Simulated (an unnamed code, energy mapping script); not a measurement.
**CrTe in the zinc-blende structure: J from the energies of magnetic orders**

Aim: the exchange couplings of CrTe in the zinc-blende structure from the energies of a few collinear orders, and the ordering temperature that they give.

Main program and level: unnamed code; PBE with U = 3.5 eV on Cr d; plane waves, collinear spin, no spin–orbit coupling.

Most raw output is cut from this account.

In doubt: warnings of the run leave room for a lower electronic state (steps 4, 6, 8), so energies may not be the lowest and differences between runs may mislead.

### Step 1. The starting structure

The structure is cubic, space group F-43m (No. 216). Conventional cell: a = 6.374 Å, b = 6.374 Å, c = 6.374 Å, α = 90.00°, β = 90.00°, γ = 90.00°. Nearest to Cr lie 4 Te at 2.76 Å. Te has 4 Cr at 2.76 Å nearest. zincblende prototype, lattice guessed from radii. Farther neighbours and most contacts between anions are not listed.

This cell was built for the study (zincblende prototype, lattice guessed from radii), not taken from an experiment; the compound need not form in this structure.

The cell was relaxed beforehand in the unnamed code under PBE with U = 3.5 eV on Cr d, from parallel moments.

The U corrects the self-interaction that lets semilocal functionals spread d and f electrons too far. Its value here is typed, not computed.

### Step 2. A first run with parallel moments

One run in the crystal's own cell, under PBE with U = 3.15 eV on Cr d, shows which elements keep a moment. Transition or f elements with 0.3 μB or more enter the spin model; moments induced on other atoms do not.

Contents of input.yaml:

```yaml
crystal:
  lattice:
    - [0.0, 3.1871918244, 3.1871918244]
    - [3.1871918244, 0.0, 3.1871918244]
    - [3.1871918244, 3.1871918244, 0.0]
  atoms:
    - { symbol: Cr, position: [0.0, 0.0, 0.0], spin: 3.0 }
    - { symbol: Te, position: [0.25, 0.25, 0.25] }
magnetization:
  spin_polarized: true
kpoints:
  mp_grid: { grid: [7, 7, 7] }
hamiltonian:
  xc: pbe
  hubbard: { sites: [{ species: Cr, l: d, u_eff: 3.15 }] }
scf:
  occupations: { method: fermi_dirac, width: 0.05 }
output:
  eigenvalues: true
```

Run with:

```
> dft run input.yaml --threads 1 --pin off --max-ram 3072MiB --backend cpu --events-out ev --progress --plain --runs-dir out
```

Wall time 14 s (1 thread of Arm Neoverse V2, shared host); peak memory 0.36 GiB.

Spin moment in the sphere by atom:

| atom | spin moment in the sphere (μB) |
| --- | --- |
| Cr1 | 3.92 |
| Te2 | -0.30 |

The run ends ferromagnetic; Cr carries the moments.

### Step 3. Run 1 (parallel; cell A, 4 atoms)

The parallel order is the zero of energy for this cell and mesh.

Contents of input.yaml:

```yaml
crystal:
  lattice:
    - [0.0, -3.1871918244, -3.1871918244]
    - [-3.1871918244, 0.0, -3.1871918244]
    - [3.1871918244, 3.1871918244, -6.3743836488]
  atoms:
    - { symbol: Cr, position: [0.5, 0.5, 0.5], spin: 3.0 }
    - { symbol: Cr, position: [0.0, 0.0, 0.0], spin: 3.0 }
    - { symbol: Te, position: [0.125, 0.125, 0.625] }
    - { symbol: Te, position: [0.625, 0.625, 0.125] }
magnetization:
  spin_polarized: true
kpoints:
  mp_grid: { grid: [7, 7, 7] }
hamiltonian:
  xc: pbe
  hubbard: { sites: [{ species: Cr, l: d, u_eff: 3.5 }] }
scf:
  occupations: { method: fermi_dirac, width: 0.05 }
output:
  eigenvalues: true
  write_density: true
  write_potential: true
  elf: true
  volumetric_format: npy
```

Elapsed: 1.7 min, on 1 thread; peak memory 0.64 GiB.

Spin moment in the sphere by atom:

| atom | spin moment in the sphere (μB) |
| --- | --- |
| Cr1 | 3.94 |
| Cr2 | 3.94 |
| Te3 | -0.31 |
| Te4 | -0.31 |

The run ends ferromagnetic.

Spin density in the ac plane at fractional y = 0.000, with atoms of Cr within 0.2 Å of it.

Ten even steps from '0' (-0.1 e/Å³) to '9' (5.2 e/Å³), each cell a mean:
```
74100000000014
22100000000001
00000000000000
00000000000000
00000000000000
00000000000000
00000000000000
00000000000000
00000000000000
00000000000000
00000000000000
00000000000000
00000000000000
00000000000000
00000000000000
00000000000000
00000000000000
00000000000000
00000000000000
00000000000000
00000000000000
10000000000011
42000000000024
95100000000027
```
Columns run along a (4.5 Å), rows up along c (7.8 Å). Atoms in or near the plane, at fractional coordinates: Cr at (0.00, 0.00).

ELF in the ac plane at fractional y = 0.000, with atoms of Cr within 0.2 Å of it. It is the smooth field of the valence electrons, not physical close to the nuclei.

Values, 24 rows by 14 columns, each cell a mean:
```
0.89 0.82 0.55 0.20 0.19 0.33 0.43 0.46 0.43 0.34 0.20 0.19 0.50 0.80
0.65 0.61 0.41 0.18 0.15 0.21 0.26 0.27 0.27 0.23 0.18 0.15 0.26 0.49
0.26 0.26 0.20 0.16 0.15 0.14 0.12 0.11 0.11 0.12 0.13 0.15 0.16 0.19
0.32 0.31 0.32 0.33 0.28 0.18 0.08 0.05 0.04 0.05 0.09 0.19 0.28 0.32
0.63 0.63 0.63 0.61 0.53 0.35 0.15 0.05 0.02 0.03 0.09 0.26 0.46 0.59
0.63 0.60 0.60 0.63 0.65 0.56 0.33 0.12 0.03 0.04 0.11 0.35 0.57 0.66
0.51 0.45 0.41 0.47 0.55 0.62 0.53 0.28 0.08 0.05 0.13 0.40 0.60 0.60
0.47 0.32 0.20 0.29 0.45 0.56 0.60 0.43 0.16 0.07 0.13 0.39 0.60 0.58
0.48 0.30 0.12 0.16 0.36 0.52 0.62 0.53 0.25 0.09 0.11 0.34 0.58 0.60
0.55 0.43 0.28 0.25 0.38 0.51 0.62 0.59 0.33 0.13 0.10 0.25 0.51 0.64
0.63 0.55 0.48 0.45 0.49 0.56 0.65 0.59 0.35 0.15 0.09 0.17 0.38 0.59
0.63 0.65 0.61 0.58 0.59 0.64 0.66 0.55 0.33 0.15 0.09 0.11 0.24 0.45
0.41 0.55 0.63 0.65 0.65 0.64 0.56 0.43 0.24 0.12 0.07 0.07 0.12 0.23
0.19 0.29 0.39 0.46 0.47 0.44 0.36 0.25 0.14 0.07 0.05 0.04 0.06 0.09
0.06 0.10 0.15 0.19 0.20 0.19 0.15 0.11 0.06 0.04 0.03 0.03 0.03 0.04
0.03 0.03 0.05 0.06 0.07 0.07 0.06 0.04 0.03 0.03 0.02 0.03 0.03 0.02
0.03 0.04 0.05 0.07 0.08 0.08 0.07 0.06 0.04 0.03 0.03 0.04 0.04 0.04
0.06 0.06 0.09 0.13 0.17 0.19 0.17 0.13 0.09 0.06 0.06 0.08 0.08 0.08
0.12 0.13 0.17 0.26 0.34 0.38 0.37 0.31 0.22 0.15 0.12 0.12 0.13 0.13
0.14 0.16 0.23 0.36 0.46 0.51 0.51 0.47 0.37 0.25 0.17 0.14 0.13 0.13
0.16 0.15 0.22 0.39 0.52 0.59 0.60 0.58 0.50 0.34 0.20 0.14 0.17 0.18
0.48 0.29 0.17 0.32 0.51 0.62 0.63 0.63 0.57 0.39 0.20 0.21 0.42 0.54
0.80 0.60 0.28 0.21 0.42 0.59 0.63 0.63 0.58 0.40 0.20 0.29 0.63 0.81
0.93 0.80 0.46 0.18 0.29 0.49 0.58 0.59 0.55 0.39 0.20 0.28 0.67 0.89
```
Columns run along a (4.5 Å), rows up along c (7.8 Å). Atoms in or near the plane, at fractional coordinates: Cr at (0.00, 0.00).

### Step 4. Run 2 (compensated +−; cell A, 4 atoms)

This order reverses 6 of the 12 neighbours at 4.51 Å and 6 of the 6 neighbours at 6.37 Å, counted for an average magnetic atom.

input.yaml: that of step 3 with these lines changed.

```diff
@@ -7,3 +7,3 @@
     - { symbol: Cr, position: [0.5, 0.5, 0.5], spin: 3.0 }
-    - { symbol: Cr, position: [0.0, 0.0, 0.0], spin: 3.0 }
+    - { symbol: Cr, position: [0.0, 0.0, 0.0], spin: -3.0 }
     - { symbol: Te, position: [0.125, 0.125, 0.625] }
```

Run time: 57 s. Hardware: 1 thread; peak memory 0.61 GiB.

Spin moment in the sphere by atom:

| atom | spin moment in the sphere (μB) |
| --- | --- |
| Cr1 | 3.93 |
| Cr2 | -3.93 |
| Te3 | -0.20 |
| Te4 | 0.20 |

The run ends antiferromagnetic, 223.16 meV a magnetic atom above the parallel order of its cell (energies taken at zero occupation width, not the printed F).

Spin density in the ac plane at fractional y = 0.000, with atoms of Cr within 0.2 Å of it.

Values in e/Å³, 24 rows by 14 columns, each cell a mean:
```
-4.0 -2.6 -0.8 -0.2 -0.1  0.0  0.0  0.0  0.0  0.0 -0.1 -0.2 -0.8 -2.4
-1.4 -1.2 -0.5 -0.2 -0.1  0.0  0.0  0.0  0.0  0.0  0.0 -0.1 -0.3 -0.8
-0.3 -0.3 -0.2 -0.1  0.0  0.0  0.0  0.0  0.0  0.0  0.0  0.0 -0.1 -0.2
-0.1 -0.1 -0.1  0.0  0.0  0.0  0.0  0.0  0.0  0.0  0.0  0.0  0.0  0.0
 0.0  0.0  0.0  0.0  0.0  0.0  0.0  0.0  0.0  0.0  0.0  0.0  0.0  0.0
 0.0  0.0  0.0  0.0  0.0  0.0  0.0  0.0  0.0  0.0  0.0  0.0  0.0  0.0
 0.0  0.0  0.0  0.0  0.0  0.0  0.0  0.0  0.0  0.0  0.0  0.0  0.0  0.0
 0.0  0.0  0.0  0.0  0.0  0.0  0.0  0.0  0.0  0.0  0.0  0.0  0.0  0.0
 0.0  0.0  0.0  0.0  0.0  0.0  0.0  0.0  0.0  0.0  0.0  0.0  0.0  0.0
 0.0  0.0  0.0  0.0  0.0  0.0  0.0  0.0  0.0  0.0  0.0  0.0  0.0  0.0
 0.0  0.0  0.0  0.0  0.0  0.0  0.0  0.0  0.0  0.0  0.0  0.0  0.0  0.0
 0.0  0.0  0.0  0.0  0.0  0.0  0.0  0.0  0.0  0.0  0.0  0.0  0.0  0.0
 0.0  0.0  0.0  0.0  0.0  0.0  0.0  0.0  0.0  0.0  0.0  0.0  0.0  0.0
 0.0  0.0  0.0  0.0  0.0  0.0  0.0  0.0  0.0  0.0  0.0  0.0  0.0  0.0
 0.0  0.0  0.0  0.0  0.0  0.0  0.0  0.0  0.0  0.0  0.0  0.0  0.0  0.0
 0.0  0.0  0.0  0.0  0.0  0.0  0.0  0.0  0.0  0.0  0.0  0.0  0.0  0.0
 0.0  0.0  0.0  0.0  0.0  0.0  0.0  0.0  0.0  0.0  0.0  0.0  0.0  0.0
 0.0  0.0  0.0  0.0  0.0  0.0  0.0  0.0  0.0  0.0  0.0  0.0  0.0  0.0
 0.0  0.0  0.0  0.0  0.0  0.0  0.0  0.0  0.0  0.0  0.0  0.0  0.0  0.0
-0.1  0.0  0.0  0.0  0.0  0.0  0.0  0.0  0.0  0.0  0.0 -0.1 -0.1 -0.1
-0.2 -0.1  0.0  0.0  0.0  0.0  0.0  0.0  0.0  0.0 -0.1 -0.1 -0.2 -0.2
-0.7 -0.3 -0.1  0.0  0.0  0.0  0.0  0.0  0.0  0.0 -0.1 -0.2 -0.5 -0.8
-2.5 -1.2 -0.3 -0.1  0.0  0.0  0.0  0.0  0.0  0.0 -0.1 -0.3 -1.2 -2.5
-5.2 -2.6 -0.7 -0.1  0.0  0.0  0.0  0.0  0.0  0.0 -0.1 -0.3 -1.4 -3.9
```
Columns run along a (4.5 Å), rows up along c (7.8 Å). Atoms in or near the plane, at fractional coordinates: Cr at (0.00, 0.00).

ELF in the ac plane at fractional y = 0.000, with atoms of Cr within 0.2 Å of it. It is the smooth field of the valence electrons, not physical close to the nuclei.

Ten even steps from '_' (0.02) to '@' (0.93), each cell a mean:
```
@@%%++....--======--....++%%
****==......::::::::....::++
::::........................
::::----::..__________..::--
********++--..________::==**
**********++--..______--++**
++======++**++::____..--****
==--..::==++**==..__..--****
++--....--++**++::____--****
++==::::--++****--..__::++**
**++====++++****--..__..--**
**************++--..____::==
==++********++==::..____..::
..--========--::..__________
____....::....______________
____________________________
____________________________
______..........____________
......::--------::..........
....::--==++++==--::........
....::==++******++--::......
++::..--++********--..::==++
%%**::::==********==..::**%%
@@%%==..::++****++==..::##@@
```
Columns run along a (4.5 Å), rows up along c (7.8 Å). Atoms in or near the plane, at fractional coordinates: Cr at (0.00, 0.00).

### Step 5. Order 3: parallel, cell B of 4 atoms

A new cell needs its own zero of energy.

This run holds the same structure in another cell (c 7.807 → 6.374 Å, α 73.2 → 90.0°, β 73.2 → 90.0°, γ 60.0 → 90.0°).

input.yaml, the sections that differ from step 4:

```yaml
crystal:
  lattice:
    - [0.0, -3.1871918244, -3.1871918244]
    - [0.0, 3.1871918244, -3.1871918244]
    - [6.3743836488, 0.0, 0.0]
  atoms:
    - { symbol: Cr, position: [0.5, 0.5, 0.5], spin: 3.0 }
    - { symbol: Cr, position: [0.0, 0.0, 0.0], spin: 3.0 }
    - { symbol: Te, position: [0.0, 0.5, 0.75] }
    - { symbol: Te, position: [0.5, 0.0, 0.25] }
kpoints:
  mp_grid: { grid: [6, 6, 4] }
output:
  eigenvalues: true
# magnetization, hamiltonian, scf: as in step 4
```

The job ended after 55 s (1 thread; peak memory 0.54 GiB).

The run ends ferromagnetic. For each magnetic atom its energy differs from the parallel run of the first cell by 1.20 meV, an error that one common reference would have brought in.

### Step 6. Run 4 (compensated +−; cell B, 4 atoms)

This order reverses 8 of the 12 neighbours at 4.51 Å and 0 of the 6 neighbours at 6.37 Å, counted for an average magnetic atom.

input.yaml: that of step 5 with these lines changed.

```diff
@@ -7,3 +7,3 @@
     - { symbol: Cr, position: [0.5, 0.5, 0.5], spin: 3.0 }
-    - { symbol: Cr, position: [0.0, 0.0, 0.0], spin: 3.0 }
+    - { symbol: Cr, position: [0.0, 0.0, 0.0], spin: -3.0 }
     - { symbol: Te, position: [0.0, 0.5, 0.75] }
```

The job ended after 69 s (1 thread; peak memory 0.55 GiB).

The run ends antiferromagnetic, 302.01 meV a magnetic atom above the parallel order of its cell (energies taken at zero occupation width, not the printed F).

### Step 7. Parallel start in cell C (6 atoms)

input.yaml, the sections that differ from step 6:

```yaml
crystal:
  lattice:
    - [0.0, 3.1871918244, 3.1871918244]
    - [-3.1871918244, 0.0, -3.1871918244]
    - [-6.3743836488, -6.3743836488, 6.3743836488]
  atoms:
    - { symbol: Cr, position: [0.0, 0.0, 0.0], spin: 3.0 }
    - { symbol: Cr, position: [0.333333333, 0.666666667, 0.666666667], spin: 3.0 }
    - { symbol: Cr, position: [0.666666667, 0.333333333, 0.333333333], spin: 3.0 }
    - { symbol: Te, position: [0.333333333, 0.666666667, 0.916666667] }
    - { symbol: Te, position: [0.666666667, 0.333333333, 0.583333333] }
    - { symbol: Te, position: [0.0, 0.0, 0.25] }
kpoints:
  mp_grid: { grid: [7, 7, 3] }
# magnetization, hamiltonian, scf, output: as in step 6
```

Run time: 92 s. Hardware: 1 thread; peak memory 0.69 GiB.

The run ends ferromagnetic. For each magnetic atom its energy differs from the parallel run of the first cell by 0.90 meV, an error that one common reference would have brought in.

### Step 8. Order 6: uncompensated ++−, cell C of 6 atoms

This order reverses 4 of the 12 neighbours at 4.51 Å and 4 of the 6 neighbours at 6.37 Å, counted for an average magnetic atom.

input.yaml: that of step 7 with these lines changed.

```diff
@@ -8,3 +8,3 @@
     - { symbol: Cr, position: [0.333333333, 0.666666667, 0.666666667], spin: 3.0 }
-    - { symbol: Cr, position: [0.666666667, 0.333333333, 0.333333333], spin: 3.0 }
+    - { symbol: Cr, position: [0.666666667, 0.333333333, 0.333333333], spin: -3.0 }
     - { symbol: Te, position: [0.333333333, 0.666666667, 0.916666667] }
```

Wall time 87 s (1 thread); peak memory 0.7 GiB.

The run ends ferrimagnetic, 139.92 meV a magnetic atom above the parallel order of its cell (energies taken at zero occupation width, not the printed F).

### Step 9. Mapping onto a Heisenberg model

Each energy difference is a sum of couplings weighted by the pairs that the order reverses. A few near shells are fitted to the differences by least squares. Energies are those extrapolated to zero occupation width, not the free energies F.

Energies from the parallel order of the same cell:

| order | atoms | energy (meV a magnetic atom) | moments (μB) | moments kept as typed | opposed neighbours at 4.51, 6.37 Å |
| --- | --- | --- | --- | --- | --- |
| parallel in cell A | 4 | 0.00 | 3.94 | yes | 0, 0 |
| compensated +− in cell A | 4 | 223.16 | 3.93 | yes | 6, 6 |
| parallel in cell B | 4 | 0.00 | 3.94 | yes | 0, 0 |
| compensated +− in cell B | 4 | 302.01 | 3.93 | yes | 8, 0 |
| parallel in cell C | 6 | 0.00 | 3.94 | yes | 0, 0 |
| uncompensated ++− in cell C | 6 | 139.92 | 3.92 to 3.94 | yes | 4, 4 |

The Heisenberg fit (each pair counts twice, positive J is ferromagnetic):

| pair | distance (Å) | neighbours | J (meV) |
| --- | --- | --- | --- |
| Cr–Cr | 4.51 | 12 | 18.9 |
| Cr–Cr | 6.37 | 6 | -0.620 |

Adding the shell at 7.81 Å gives 21, -0.28 and -1.1 meV and a mean-field temperature of 1739 K, an exact solve that tests nothing.

In mean field these couplings order at 1724 K, at q = 0 (the pattern repeats with the chemical cell).

### Step 10. Summary of results

* lowest order tried: parallel
* largest fitted value, Cr–Cr at 4.51 Å: 18.9 meV
* ordering temperature, mean field: 1724 K

Of the orders tried, CrTe in the zinc-blende structure prefers parallel moments under PBE+U (3.5 eV), and mean field puts its ordering at 1724 K, an upper bound that frustration can make several times too high. The largest fitted coupling is the Cr–Cr pair at 4.51 Å, ferromagnetic at 19 meV, across a ligand at about 109°. The orders also reverse pairs at 7.81 and 9.01 Å, which are not fitted, so the fitted values hold their part too. With 3 differences for 2 couplings the fit misses by 6.1 meV at most, a small part of the spread. In the fitted orders moments change by up to 0.4 % against the parallel run of the same cell, so their size stays put. Every order is gapless on its mesh at this level. In a metal exchange reaches farther, and a short model of fixed moments is less apt. The cell was built from a prototype and relaxed; a distortion that needs a larger cell, or another structure that the compound may prefer, is not captured.

6 further runs of the session are left out of this account and of its counts and ranges: runs hit by known faults of a program or its files, repeats, responses too ill-conditioned to give a U, cells squeezed past sense, harmless faults, or fits whose shells could not be counted again from the structure.

[Logs and program files are shortened in this print: banners, set-up blocks, solver, clock and traceback lines can be left out without a mark of their own.]

[Logs are printed without paths, hosts, clocks, repeated set-up lines and the standing remarks that a program may print on its own settings, such as how far it seeks lower states.]

[Hosts, paths, dates, database ids (printed as entryN), source tags and the programs' standing remarks are cut or masked in the printed files.]

[Where a cell is said to come from a database of computed structures, the database is the Materials Project.]
